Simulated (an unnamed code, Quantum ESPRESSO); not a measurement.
# The work function of V(100), 5 layers, one monolayer of Mg on hollow sites, level by level, part 2 of 6

Aim: the work function of each face of V(100), 5 layers, one monolayer of Mg on hollow sites, and how it moves with functional, pseudopotentials and boundary condition.

Quantum ESPRESSO 7.5; plane-wave DFT, PBE, GBRV ultrasoft pseudopotentials; geometry and cross-check by the unnamed code with PAW datasets.

So far. Step 2 (Relaxation with the unnamed code): The relaxation lowers the energy by 18 meV an atom. Held were the atoms numbered 1, 2 and 3; the forces quoted are those on the free ones.

### Step 3. SCF with pw.x

A dipole correction (tefield, dipfield, eamp = 0) lets each face keep its own vacuum level; its ramp sits in the vacuum at emaxpos, and symmetry is switched off.

Level of this step: plane-wave DFT, PBE, GBRV ultrasoft pseudopotentials (Quantum ESPRESSO 7.5).

Input file scf.in:

```
&control
  prefix = 'scf'
  outdir = './out'
  pseudo_dir = './pseudo'
  calculation = 'scf'
  tprnfor = .true.
  tefield = .true.
  dipfield = .true.
/
&system
  ibrav = 0
  nat = 6
  ntyp = 2
  ecutwfc = 40
  ecutrho = 200
  occupations = 'smearing'
  smearing = 'mv'
  degauss = 0.02
  edir = 3
  emaxpos = 0.97
  eopreg = 0.04
  eamp = 0.0
/
&electrons
  conv_thr = 1e-07
  mixing_beta = 0.4
  electron_maxstep = 120
  mixing_mode = 'local-TF'
/
ATOMIC_SPECIES
  V   50.9415  v_pbe_v1.4.uspp.F.UPF
  Mg  24.3050  mg_pbe_v1.4.uspp.F.UPF
CELL_PARAMETERS angstrom
  3.02000000000000 0.00000000000000 0.00000000000000
  0.00000000000000 3.02000000000000 0.00000000000000
  0.00000000000000 0.00000000000000 25.04000000000000
ATOMIC_POSITIONS crystal
  V   0.000000000000 0.000000000000 0.331469648600
  V   0.500000000000 0.500000000000 0.391773162900
  V   0.000000000000 0.000000000000 0.452076677300
  V   0.500000000000 0.500000000000 0.512666149829
  V   -0.000000000000 0.000000000000 0.564520320026
  Mg  0.500000000000 0.500000000000 0.643415053686
K_POINTS automatic
  8 8 1 0 0 0
```

Started as:

```
OMP_NUM_THREADS=1 mpirun -n 4 pw.x -nk 4 -in scf.in > scf.out
```

The log of the run:

```text
Program PWSCF v.7.5 starts
[citation notice left out]

     Parallel version (MPI & OpenMP), running on       4 processor cores
     Number of MPI processes:                 4
     Threads/MPI process:                     1

     MPI processes distributed on     1 nodes
[...]
Current dimensions of program PWSCF are:
     Max number of different atomic species (ntypx) = 10
     Max number of k-points (npk) =  40000
     Max angular momentum in pseudopotentials (lmaxx) =  4
     Presently no symmetry can be used with electric field

     K-points division:     npool     =       4
     Subspace diagonalization in iterative solution of the eigenvalue problem:
     a serial algorithm will be used

     G-vector sticks info
     --------------------
     sticks:   dense  smooth     PW     G-vecs:    dense   smooth      PW
     Sum         517     421    137                73577    52827    9387

     Using Slab Decomposition

     bravais-lattice index     =            0
     lattice parameter (alat)  =       5.7070  a.u.
     unit-cell volume          =    1541.1496 (a.u.)^3
     number of atoms/cell      =            6
     number of atomic types    =            2
     number of electrons       =        75.00
     number of Kohn-Sham states=           46
     kinetic-energy cutoff     =      40.0000  Ry
     charge density cutoff     =     200.0000  Ry
     scf convergence threshold =      1.0E-07
     mixing beta               =       0.4000
     number of iterations used =            8  local-TF  mixing
     Exchange-correlation=  SLA  PW   PBX  PBC
                           (   1   4   3   4   0   0   0)

     celldm(1)=   5.706973  celldm(2)=   0.000000  celldm(3)=   0.000000
     celldm(4)=   0.000000  celldm(5)=   0.000000  celldm(6)=   0.000000

     crystal axes: (cart. coord. in units of alat)
               a(1) = (   1.000000   0.000000   0.000000 )
               a(2) = (   0.000000   1.000000   0.000000 )
               a(3) = (   0.000000   0.000000   8.291391 )

     reciprocal axes: (cart. coord. in units 2 pi/alat)
               b(1) = (  1.000000  0.000000  0.000000 )
               b(2) = (  0.000000  1.000000  0.000000 )
               b(3) = (  0.000000  0.000000  0.120607 )

     PseudoPot. # 1 for V  read from file:
     ./pseudo/v_pbe_v1.4.uspp.F.UPF
     Pseudo is Ultrasoft + core correction, Zval = 13.0
     Generated by new atomic code, or converted to UPF format
     Using radial grid of  853 points,  6 beta functions with:
                l(1) =   0
                l(2) =   0
                l(3) =   1
                l(4) =   1
                l(5) =   2
                l(6) =   2
     Q(r) pseudized with  8 coefficients,  rinner =    1.100   1.100   1.100
                                                       1.100   1.100

     PseudoPot. # 2 for Mg read from file:
     ./pseudo/mg_pbe_v1.4.uspp.F.UPF
     Pseudo is Ultrasoft, Zval = 10.0
     Generated by new atomic code, or converted to UPF format
     Using radial grid of  821 points,  7 beta functions with:
                l(1) =   0
                l(2) =   0
                l(3) =   0
                l(4) =   1
                l(5) =   1
                l(6) =   2
                l(7) =   2
     Q(r) pseudized with  8 coefficients,  rinner =    1.200   1.200   1.200
                                                       1.200   1.200

     atomic species   valence    mass     pseudopotential
     V                13.00    50.94150     V ( 1.00)
     Mg               10.00    24.30500     Mg( 1.00)

     No symmetry found

   Cartesian axes

     site n.     atom                  positions (alat units)
         1        V      tau(   1) = (   0.0000000   0.0000000   2.7483444  )
         2        V      tau(   2) = (   0.5000000   0.5000000   3.2483444  )
         3        V      tau(   3) = (   0.0000000   0.0000000   3.7483444  )
         4        V      tau(   4) = (   0.5000000   0.5000000   4.2507154  )
         5        V      tau(   5) = (   0.0000000   0.0000000   4.6806585  )
         6        Mg     tau(   6) = (   0.5000000   0.5000000   5.3348056  )

     number of k points=    34  Marzari-Vanderbilt smearing, width (Ry)=  0.0200
                       cart. coord. in units 2pi/alat
        k(    1) = (   0.0000000   0.0000000   0.0000000), wk =   0.0312500
        k(    2) = (   0.0000000   0.1250000   0.0000000), wk =   0.0625000
        k(    3) = (   0.0000000   0.2500000   0.0000000), wk =   0.0625000
        k(    4) = (   0.0000000   0.3750000   0.0000000), wk =   0.0625000
        k(    5) = (   0.0000000  -0.5000000   0.0000000), wk =   0.0312500
        k(    6) = (   0.1250000   0.0000000   0.0000000), wk =   0.0625000
        k(    7) = (   0.1250000   0.1250000   0.0000000), wk =   0.0625000
        k(    8) = (   0.1250000   0.2500000   0.0000000), wk =   0.0625000
        k(    9) = (   0.1250000   0.3750000   0.0000000), wk =   0.0625000
        k(   10) = (   0.1250000  -0.5000000   0.0000000), wk =   0.0625000
[...]
k(   34) = (  -0.5000000  -0.5000000   0.0000000), wk =   0.0312500

     Dense  grid:    73577 G-vectors     FFT dimensions: (  25,  25, 216)

     Smooth grid:    52827 G-vectors     FFT dimensions: (  24,  24, 192)

     Check: negative core charge=   -0.000003

     Initial potential from superposition of free atoms

     starting charge      74.6936, renormalised to      75.0000

     negative rho (up, down):  5.386E-03 0.000E+00

     Adding external electric field

     Computed dipole along edir(3) :
        Dipole                2.3775 Ry au,          6.0429 Debye
        Dipole field          0.0194 Ry au,

        Potential amp.       -1.7612 Ry
        Total length         45.4260 bohr

     Starting wfcs are   55 randomized atomic wfcs

     Self-consistent Calculation

     iteration #  1     ecut=    40.00 Ry     beta= 0.40
     Davidson diagonalization with overlap
     ethr =  1.00E-02,  avg # of iterations =  9.5

     negative rho (up, down):  2.724E-01 0.000E+00

     Adding external electric field

     Computed dipole along edir(3) :
        Dipole               -7.7729 Ry au,        -19.7568 Debye
        Dipole field         -0.0634 Ry au,

        Potential amp.        5.7582 Ry
        Total length         45.4260 bohr

[...]
Dipole                0.0560 Ry au,          0.1424 Debye
[...]
total energy              =    -850.51902931 Ry
     estimated scf accuracy    <       0.00037223 Ry

     iteration # 34     ecut=    40.00 Ry     beta= 0.40
[...]
negative rho (up, down):  6.934E-03 0.000E+00

[...]
Dipole                0.0556 Ry au,          0.1412 Debye
[...]
total energy              =    -850.51905491 Ry
     estimated scf accuracy    <       0.00039586 Ry

     iteration # 35     ecut=    40.00 Ry     beta= 0.40
[...]
negative rho (up, down):  6.815E-03 0.000E+00

[...]
Dipole                0.0545 Ry au,          0.1384 Debye
[...]
total energy              =    -850.51906113 Ry
     estimated scf accuracy    <       0.00002682 Ry

     iteration # 36     ecut=    40.00 Ry     beta= 0.40
[...]
negative rho (up, down):  6.660E-03 0.000E+00

[...]
Dipole                0.0539 Ry au,          0.1370 Debye
[...]
total energy              =    -850.51906156 Ry
     estimated scf accuracy    <       0.00000440 Ry

     iteration # 37     ecut=    40.00 Ry     beta= 0.40
[...]
negative rho (up, down):  6.640E-03 0.000E+00

[...]
Dipole                0.0536 Ry au,          0.1362 Debye
[...]
total energy              =    -850.51906225 Ry
     estimated scf accuracy    <       0.00000222 Ry

     iteration # 38     ecut=    40.00 Ry     beta= 0.40
[...]
negative rho (up, down):  6.664E-03 0.000E+00

[...]
Dipole                0.0542 Ry au,          0.1378 Debye
[...]
total energy              =    -850.51906218 Ry
     estimated scf accuracy    <       0.00001427 Ry

     iteration # 39     ecut=    40.00 Ry     beta= 0.40
[...]
negative rho (up, down):  6.682E-03 0.000E+00

[...]
Dipole                0.0540 Ry au,          0.1373 Debye
[...]
total energy              =    -850.51906237 Ry
     estimated scf accuracy    <       0.00000307 Ry

     iteration # 40     ecut=    40.00 Ry     beta= 0.40
[...]
negative rho (up, down):  6.704E-03 0.000E+00

[...]
Dipole                0.0535 Ry au,          0.1359 Debye
[...]
End of self-consistent calculation

          k = 0.0000 0.0000 0.0000 (  6563 PWs)   bands (ev):

   -72.1781 -60.8203 -60.4803 -60.3823 -60.2387 -60.0286 -38.9682 -38.9272
   -38.9272 -34.7389 -34.6004 -34.6004 -34.4304 -34.3415 -34.3415 -34.3265
   -34.1943 -34.1943 -34.1041 -33.9506 -33.9505 -33.8349 -33.6903 -33.6903
    -3.0163  -2.1537  -0.7758   0.5227   0.5528   0.6564   1.0826   1.2614
     2.6527   3.3991   3.6480   3.6480   3.7113   3.8168   3.8535   3.8535
     4.0838   4.0838   4.1675   4.2691   5.0336   5.0337

          k = 0.0000 0.1250 0.0000 (  6559 PWs)   bands (ev):

   -72.1778 -60.8166 -60.4716 -60.3758 -60.2417 -60.0345 -38.9677 -38.9318
   -38.9268 -34.7440 -34.6305 -34.5922 -34.4654 -34.3772 -34.3217 -34.2877
   -34.2591 -34.1871 -34.0494 -33.9801 -33.9593 -33.8111 -33.7084 -33.7061
    -2.7219  -1.8951  -0.5698   0.6626   0.7089   0.8245   1.1608   1.4218
     2.5960   3.2766   3.2919   3.4312   3.5019   3.7640   3.8195   3.8797
     3.9368   4.1971   4.5822   4.6198   4.7656   4.9850

          k = 0.0000 0.2500 0.0000 (  6601 PWs)   bands (ev):

   -72.1770 -60.8076 -60.4500 -60.3576 -60.2507 -60.0500 -38.9667 -38.9430
   -38.9258 -34.7609 -34.6962 -34.5723 -34.5294 -34.4446 -34.3134 -34.2747
   -34.2683 -34.1656 -34.0259 -33.9855 -33.9842 -33.7880 -33.7581 -33.7295
    -1.8881  -1.1813  -0.1037   0.8109   1.0269   1.2551   1.2966   1.9991
     2.7804   2.7905   2.9635   3.0883   3.3387   3.4025   3.6343   3.8499
     4.4239   4.4916   4.6569   4.7396   4.9410   5.1153

          k = 0.0000 0.3750 0.0000 (  6612 PWs)   bands (ev):

   -72.1763 -60.7985 -60.4278 -60.3320 -60.2655 -60.0679 -38.9656 -38.9543
   -38.9249 -34.7845 -34.7554 -34.5774 -34.5521 -34.5181 -34.3423 -34.2933
   -34.2040 -34.1299 -34.0202 -34.0158 -33.9823 -33.8221 -33.7735 -33.7411
    -0.6706  -0.2347   0.2021   0.7285   1.1254   1.4536   1.8876   2.4415
     2.5140   2.5902   2.9856   3.1313   3.2849   3.3173   3.6274   3.9401
     4.2204   4.7031   4.8220   4.8791   4.9526   5.1575

          k = 0.0000-0.5000 0.0000 (  6604 PWs)   bands (ev):

   -72.1759 -60.7948 -60.4184 -60.3147 -60.2777 -60.0761 -38.9652 -38.9589
   -38.9245 -34.7952 -34.7797 -34.5921 -34.5495 -34.5438 -34.3566 -34.3031
   -34.1739 -34.0955 -34.0499 -34.0139 -33.9777 -33.8569 -33.7681 -33.7447
     0.2450   0.3363   0.4912   0.5681   0.9736   1.0674   2.3278   2.4376
     2.4450   2.6104   2.8230   3.0680   3.1625   3.5428   3.6072   4.0629
     4.1001   4.8000   4.8963   4.9733   5.1880   5.3927

          k = 0.1250 0.0000 0.0000 (  6559 PWs)   bands (ev):

   -72.1778 -60.8166 -60.4716 -60.3758 -60.2417 -60.0345 -38.9677 -38.9318
   -38.9268 -34.7440 -34.6305 -34.5922 -34.4654 -34.3772 -34.3217 -34.2877
   -34.2591 -34.1871 -34.0494 -33.9801 -33.9593 -33.8111 -33.7084 -33.7061
    -2.7219  -1.8951  -0.5698   0.6626   0.7089   0.8245   1.1608   1.4218
     2.5960   3.2766   3.2919   3.4312   3.5019   3.7640   3.8195   3.8797
     3.9368   4.1971   4.5822   4.6198   4.7656   4.9850

[...]
the Fermi energy is     3.4162 ev

!    total energy              =    -850.51906233 Ry
     estimated scf accuracy    <       0.00000007 Ry
     smearing contrib. (-TS)   =      -0.00024399 Ry
     internal energy E=F+TS    =    -850.51881834 Ry

     The total energy is F=E-TS. E is the sum of the following terms:
     one-electron contribution =   -7500.32183681 Ry
     hartree contribution      =    3746.12101096 Ry
     xc contribution           =    -114.86494134 Ry
     ewald contribution        =    3018.54692553 Ry
     electric field correction =       0.00002331 Ry

     convergence has been achieved in  40 iterations

     negative rho (up, down):  6.704E-03 0.000E+00

     Forces acting on atoms (cartesian axes, Ry/au):

     atom    1 type  1   force =    -0.00000063   -0.00000022    0.04960584
     atom    2 type  1   force =     0.00000039   -0.00000016   -0.03861875
     atom    3 type  1   force =     0.00000019    0.00000011   -0.01030521
     atom    4 type  1   force =     0.00000049   -0.00000008    0.00207071
     atom    5 type  1   force =    -0.00000043    0.00000006   -0.00306574
     atom    6 type  2   force =    -0.00000001    0.00000029    0.00031316

     Total force =     0.063813     Total SCF correction =     0.001586

[...]
=------------------------------------------------------------------------------=
   JOB DONE.
=------------------------------------------------------------------------------=
[key lines of the parts left out:]
Dipole field          0.0004 Ry au,
```

Numbers from this step:

* free energy: -11571.9014 eV
* Fermi energy: 3.416 eV
* dipole along the normal: 0.02829 e·Å

Routines nest. By routine:

```csv
routine,calls
PWSCF,1
electrons,1
c_bands,40
cegterg,360
h_psi,1426
fftw,93650
vloc_psi,1426
sum_band,40
calbec,1822
mix_rho,40
h_psi:calbec,1426
add_vuspsi,1426
s_psi,1426
ffts,4688
```

The run needed 40 iterations to bring the estimated error under 1e-07 Ry; the largest force on any atom, held or free, is 1.28 eV/Å.

### Step 4. Electrostatic potential

plot_num = 11 writes the bare and Hartree potential. It leaves out exchange and correlation, which fade slowly, so it flattens close to the surface.

Input file pot.in:

```
&inputpp
  prefix = 'scf'
  outdir = './out'
  filplot = 'pot.dat'
  plot_num = 11
/
```

Started as:

```
OMP_NUM_THREADS=1 mpirun -n 4 pp.x -in pot.in > pot.out
```

The log of the run:

```text
[banner, memory and clock lines left out]
Program POST-PROC v.7.5 starts

          URL

     ./out/scf.save/

     IMPORTANT: XC functional enforced from input :
     Exchange-correlation= PBE
                           (   1   4   3   4   0   0   0)
     Any further DFT definition will be discarded
     Please, verify this is what you really want

     Check: negative core charge=   -0.000003

     negative rho (up, down):  6.704E-03 0.000E+00

     Adding external electric field

     Computed dipole along edir(3) :
        Dipole                0.0535 Ry au,          0.1359 Debye
        Dipole field          0.0004 Ry au,

        Potential amp.       -0.0396 Ry
        Total length         45.4260 bohr

     Calling punch_plot, plot_num =  11

     Adding external electric field

     Computed dipole along edir(3) :
        Dipole                0.0535 Ry au,          0.1359 Debye
        Dipole field          0.0004 Ry au,

        Potential amp.       -0.0396 Ry
        Total length         45.4260 bohr

     Writing data to file  pot.dat
     Message from routine chdens:
     namelist plot not found or invalid, exiting
```

This step gave:

| Property | Result |
| --- | --- |
| work function of the upper face | 3.278 eV |
| slope of the potential above | 3.71e-4 eV/Å |
| upper vacuum line continued to the top atoms, over the Fermi level | 3.276 eV |
| work function of the lower face | 3.839 eV |
| slope of the potential below | -6.41e-4 eV/Å |
| lower vacuum line continued to the bottom atoms, over the Fermi level | 3.835 eV |

The potential energy, planar mean oscillates, so the rows of the table below give means over windows of 1.51 Å about each position, cut where the curve ends. Its maxima inside the range that stand out by 2 % of the span (Å: eV): 9.0: -5.95, 10.5: -5.97, 12.1: -5.87, 13.4: -9.52, 15.2: -1.45. Its minima: 8.3: -14.3, 9.9: -14.0, 11.4: -14.1, 12.9: -14.3, 14.1: -14.4, 16.1: -10.1.

Electrostatic potential energy of an electron, with the sawtooth; zero at the Fermi level. Potential energy, planar mean against z; means over each step:

z (Å), potential energy, planar mean (eV) and a bar from the least value:
```
     0.76        3.8 ##############################
     2.27        3.8 ##############################
     3.78        3.8 ##############################
     5.29        3.8 ##############################
     6.80        1.9 ##########################
     8.31       -9.7 ##
     9.82      -10.0 ##
    11.33      -10.1 ##
    12.84      -10.8 
    14.35       -9.4 ###
    15.86       -6.0 ##########
    17.37        0.8 ########################
    18.88        3.2 #############################
    20.39        3.3 #############################
    21.90        3.3 #############################
    23.41        3.3 #############################
    24.92        3.4 #############################
```

Electrostatic potential energy in the ca plane at fractional y = 0.500, with atoms of V and Mg within 0.2 Å of it. With pseudopotentials it is smooth inside the atoms' cores, unlike the true potential.

Values in eV, 5 rows by 16 columns, each cell a mean:
```
  2   1  -3  -2   1  -3  -2   1  -1  -3   1   3   3   3   3   3
  3   0 -37 -25   0 -36 -26   1 -15 -29  -1   3   3   3   3   3
  3   0 -54 -39  -1 -52 -40   1 -26 -49  -2   3   3   3   3   3
  3   1 -22 -14   0 -21 -15   1  -8 -16   0   3   3   3   3   3
  2   1   0   1   1   0   0   1   0  -1   2   3   3   3   3   3
```
Columns run along c (16.0 Å, from fractional 0.28 to 0.92 of the cell; values clipped at the 3rd and 97th percentile), rows up along a (3.0 Å). Atoms in or near the plane, at fractional coordinates: V at (0.39, 0.50), V at (0.51, 0.50), Mg at (0.64, 0.50).

The vacuum is flat to 0.6 meV/Å, so its level is well defined. Inside the slab the curve depends on the local part of the pseudopotentials; only the vacuum level has a meaning of its own.

### Step 5. Macroscopic average

average.x takes the planar mean and smooths it over a window of one repeat.

Input file avg.in:

```
1
pot.dat
1.0
663
3
2.8534864482
```

Started as:

```
OMP_NUM_THREADS=1 average.x < avg.in > avg.out
```

The log of the run:

```text
[banner, memory and clock lines left out]
Program AVERAGE v.7.5 starts

          URL

     Reading header from file  pot.dat
     Reading data from file  pot.dat
     Output written to file avg.dat

[...]
```

This step gave:

```
average.x's running mean inside the slab, on the run's own zero                  : -6.656 eV
mean potential by an exact Fourier window inside the slab, on the run's own zero : -6.656 eV
```

The potential energy (planar mean) oscillates, so the rows of the table below give means over windows of 1.53 Å about each position, cut where the curve ends. Its maxima inside the range that stand out by 2 % of the span (Å: eV): 9.0: -5.98, 10.6: -5.96, 12.1: -5.84, 13.5: -9.49, 15.2: -1.45. Its minima: 8.3: -14.3, 9.8: -14.1, 11.3: -14.1, 12.8: -14.3, 14.1: -14.5, 16.1: -10.1.

Electrostatic potential energy of an electron, with the sawtooth; zero at the Fermi level; window 1.5100 Å. Potential energy against z; means over each step:

| z (Å) | planar mean (eV) | running mean (eV) |
| --- | --- | --- |
| 0.77 | 3.83 | 3.80 |
| 2.29 | 3.84 | 3.84 |
| 3.82 | 3.84 | 3.83 |
| 5.35 | 3.74 | 3.70 |
| 6.88 | 1.49 | 0.613 |
| 8.41 | -9.89 | -9.25 |
| 9.95 | -10.00 | -10.1 |
| 11.47 | -10.0 | -10.1 |
| 13.00 | -11.3 | -11.3 |
| 14.53 | -8.23 | -8.08 |
| 16.06 | -6.15 | -5.37 |
| 17.59 | 1.66 | 1.11 |
| 19.12 | 3.22 | 3.19 |
| 20.65 | 3.28 | 3.28 |
| 22.18 | 3.28 | 3.28 |
| 23.71 | 3.29 | 3.31 |

Where the running mean is not flat inside, average.x's window, rounded to the grid, doesn't match the spacings there.

(Part 2 of 6 ends here.)

[Logs are printed without paths, hosts, clocks, repeated set-up lines and the standing remarks that a program may print on its own settings, such as how far it seeks lower states.]

[Hosts, paths, dates, database ids (printed as entryN), source tags and the programs' standing remarks are cut or masked in the printed files.]

[Maps of the electrostatic potential energy from the unnamed code leave out the sawtooth potential of an applied field or a dipole correction, so their vacuum need not be flat; planar profiles and work functions include it.]
